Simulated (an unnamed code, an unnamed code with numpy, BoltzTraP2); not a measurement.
# LuGaN2 (invented, CuAu-ordered zincblende type): deformation potentials from strained cells, part 2 of 2

What does a small strain do to the gap and valleys of LuGaN2 (invented, CuAu-ordered zincblende type)? The cell was relaxed beforehand at this level; its volume lies 20.6 % under that of the starting entry.

unnamed code; DFT PBEsol, scalar-relativistic, plane waves, PAW.

So far. Step 5 (Strained cell: uniform, -0.5 %): The pressure is 2.28 GPa.

### Step 8. Strained cell: along z, +0.5 %

A stretch along z gives the potentials and stresses for that axis.

The cell differs from the one that the last finished run ended in (a 3.385 → 3.402 Å, c 4.769 → 4.793 Å).

The input, input.yaml:

```yaml
crystal:
  lattice:
    - [3.401514596, 0.0, 0.0]
    - [0.0, 3.401514596, 0.0]
    - [0.0, 0.0, 4.7929942493]
  atoms:
    - { symbol: Ga, position: [0.0, 0.0, 0.0] }
    - { symbol: Lu, position: [0.5, 0.5, 0.5] }
    - { symbol: "N", position: [0.0, 0.5, 0.2220842965] }
    - { symbol: "N", position: [0.5, 0.0, 0.7779157035] }
kpoints:
  mp_grid: { grid: [6, 6, 6] }
hamiltonian:
  xc: pbesol
scf:
  occupations: { method: gaussian, width: 0.01 }
  n_extra_bands: 7
output:
  forces: true
  stress: true
  eigenvalues: true
  eigenstates: { kpoints: [[0.0, 0.0, 0.0], [0.5, 0.5, 0.0]] }
  write_potential: true
  volumetric_format: npy
relax:
  adjacent_minimum: "off"
  f_tol: 0.002
  max_steps: 30
```

Launch:

```bash
> dft run input.yaml --threads 2 --pin off --max-ram 5120MiB --backend cpu --events-out ev --progress --plain --runs-dir out
```

Numbers of over 12 decimals in the logs are rounded to 6 here.

Output:

```text
[...]
Crystal: 4 atoms, lattice volume = 55.456 Å³
Basis set: ecut = 420 eV, 1061 PW (Γ), exchange–correlation on 48×48×72 points (8 copies of the dense FFT grid, shifted against one another)
Bands: 31, of which v1, the nominal top of the filled ones, is band 24 counted from 1 (23 counted from 0)
Symmetry: 8 space group operations
[...]
k-point 39: bands = [... 20 lower, 9.7052, 9.7052, 9.9393, 9.9477, 14.6951, 14.6951, 16.3368, 18.8633, ... 3 higher]
--- Relaxed structure (3 steps of the walk, 3 accepted, 0 SCFs on fresh bases) ---
  F+E_penalty+E_count = -19115.42548199 eV   max|allowed force component| = 3.175e-6 eV/Å
  atoms:
    - { symbol: Ga, position: [0, 0.0, 0.0] }
    - { symbol: Lu, position: [0.5, 0.5, 0.500000] }
    - { symbol: N, position: [0, 0.5, 0.222357] }
    - { symbol: N, position: [0.5, 0.0, 0.777643] }
[key lines of the parts left out:]
SCF converged after 6 iterations
Free energy (F): -19115.425482 eV
Fermi energy:    11.812013 eV
P = ⅓ Tr σ = -0.7403 GPa (-7.403 kbar)
```

Elapsed: 19 s, on 2 threads of AMD EPYC 7R43, shared host; peak memory 0.4 GiB.

From the run's Fermi level; bands 1 to 24 are filled. Levels at the listed points:

| k1 | k2 | k3 | band 22 (eV) | band 23 (eV) | band 24 (eV) | band 25 (eV) | band 26 (eV) | band 27 (eV) |
| --- | --- | --- | --- | --- | --- | --- | --- | --- |
| 0 | 0 | 0 | -1.819 | -1.518 | -1.518 | 0.4994 | 1.673 | 4.892 |
| 0.5 | 0.5 | 0 | -2.388 | -2.388 | -0.4994 | 2.139 | 2.937 | 2.937 |

### Step 9. Strained cell: along z, -0.5 %

The opposite sign, so that central differences cancel the even orders.

The cell differs from the one that the last finished run ended in (c 4.793 → 4.745 Å).

Edit input.yaml of step 8 so:

```diff
@@ -4,3 +4,3 @@
     - [0.0, 3.401514596, 0.0]
-    - [0.0, 0.0, 4.7929942493]
+    - [0.0, 0.0, 4.7453027643]
   atoms:
```

Output:

```text
[...]
Crystal: 4 atoms, lattice volume = 54.905 Å³
Basis set: ecut = 420 eV, 1059 PW (Γ), exchange–correlation on 48×48×64 points (8 copies of the dense FFT grid, shifted against one another)
Bands: 31, of which v1, the nominal top of the filled ones, is band 24 counted from 1 (23 counted from 0)
Symmetry: 8 space group operations
[...]
k-point 39: bands = [... 20 lower, 9.8681, 9.8681, 10.0734, 10.1328, 14.8927, 14.8927, 16.5838, 19.1404, ... 3 higher]
--- Relaxed structure (3 steps of the walk, 3 accepted, 0 SCFs on fresh bases) ---
  F+E_penalty+E_count = -19115.42571610 eV   max|allowed force component| = 3.125e-6 eV/Å
  atoms:
    - { symbol: Ga, position: [0, 0.0, 0] }
    - { symbol: Lu, position: [0.5, 0.5, 0.5] }
    - { symbol: N, position: [0, 0.5, 0.221800] }
    - { symbol: N, position: [0.5, 0.0, 0.778200] }
[key lines of the parts left out:]
SCF converged after 6 iterations
Free energy (F): -19115.425716 eV
Fermi energy:    11.996182 eV
P = ⅓ Tr σ = 0.7316 GPa (7.316 kbar)
```

Wall time 19 s (2 threads); peak memory 0.39 GiB.

From the run's Fermi level; bands 1 to 24 are filled. Levels at the listed points:

| k1 | k2 | k3 | band 22 (eV) | band 23 (eV) | band 24 (eV) | band 25 (eV) | band 26 (eV) | band 27 (eV) |
| --- | --- | --- | --- | --- | --- | --- | --- | --- |
| 0 | 0 | 0 | -1.835 | -1.56 | -1.56 | 0.5115 | 1.62 | 4.889 |
| 0.5 | 0.5 | 0 | -2.407 | -2.407 | -0.5115 | 2.193 | 2.92 | 2.92 |

### Step 10. Deformation potentials

Levels of different cells share no zero. Differences between bands need none; single edges are taken against the potential at the nuclei and a deep semicore band.

This step: DFT PBEsol, scalar-relativistic, plane waves, PAW (unnamed code with numpy post-processing).

This step gave:

```yaml
modulus_for_uniform_scaling_voigt: 147.6 GPa
conduction_volume_potential: -1.879 eV, from the deepest semicore band
valence_volume_potential: 1.548 eV, from the deepest semicore band
longitudinal_constants: 249.7, 249.7, 192.5 GPa, along x, y and z of the run's Cartesian frame, ions relaxed
effective_acoustic_potentials: 1.86, 1.66 eV, electrons and holes, as the scattering model takes them: the volume part, with a shear part where a uniaxial potential or b and d were obtained; below cubic symmetry the r.m.s. over the strain directions that were run, each counted once
bulk_modulus: 147.6 GPa
volume_deformation_potential_of_the_gap: -3.427 eV, dE_gap/dlnV
pressure_coefficient_of_the_gap: 23.2 meV/GPa
```

Central differences at +-0.005; hydro per unit volume strain; mean over a degenerate set; potential at the nuclei: smooth potential under a Gaussian of 0.2 Å, mean over atoms; neither reference gives absolute potentials. Deformation, by row:

| strain | band | point | kx (Å⁻¹) | ky (Å⁻¹) | kz (Å⁻¹) | dE/d(strain), from the electrostatic potential at the nuclei (eV) | the same from the deepest semicore band (eV) | lowest branch less the mean (eV) | highest branch less the mean (eV) |
| --- | --- | --- | --- | --- | --- | --- | --- | --- | --- |
| hydro | conduction | Γ | 0 | 0 | 0 | -3.244 | -1.879 | - | - |
| hydro | valence | M | -0.924 | -0.924 | 0 | 0.184 | 1.548 | - | - |
| xx | conduction | Γ | 0 | 0 | 0 | -3.434 | -2.582 | - | - |
| xx | valence | M | -0.924 | -0.924 | 0 | 0.485 | 1.338 | - | - |
| zz | conduction | Γ | 0 | 0 | 0 | -2.844 | -0.49 | - | - |
| zz | valence | M | -0.924 | -0.924 | 0 | -0.42 | 1.934 | - | - |

One per cent more volume, by uniform scaling, moves the gap of 1.01 eV by -34 meV.

### Step 11. Results

```
modulus for uniform scaling (Voigt)     : 147.6 GPa
conduction volume potential             : -1.879 eV, from the deepest semicore band
valence volume potential                : 1.548 eV, from the deepest semicore band
longitudinal constants                  : 249.7, 249.7, 192.5 GPa, along x, y and z of the run's Cartesian frame, ions relaxed
effective acoustic potentials           : 1.86, 1.66 eV, electrons and holes, as the scattering model takes them: the volume part, with a shear part where a uniaxial potential or b and d were obtained; below cubic symmetry the r.m.s. over the strain directions that were run, each counted once
bulk modulus                            : 147.6 GPa
volume deformation potential of the gap : -3.427 eV, dE_gap/dlnV
pressure coefficient of the gap         : 23.2 meV/GPa
```

What this shows: The gap changes by -3.43 eV per unit of uniform volume strain, and by 23 meV per GPa of hydrostatic pressure. Uniform shrinking of the cell opens the gap. Differences between bands need no reference. Shifts of a single edge depend on the reference, and neither one used here is absolute. Spin–orbit coupling is left out, which can shift and split bands of the heavier elements. The structure was built on a prototype and is not known to exist; its stability against other structures was not tested. Heavy hole masses rest on level differences of a few meV, which the changing plane-wave count disturbs at this cutoff; they can be off by a quarter.

[Launcher and loader lines and one remark on files are left out of these logs.]

[Logs are printed without paths, hosts, clocks, repeated set-up lines and the standing remarks that a program may print on its own settings, such as how far it seeks lower states.]

[Hosts, paths, dates, database ids (printed as entryN), source tags and the programs' standing remarks are cut or masked in the printed files.]
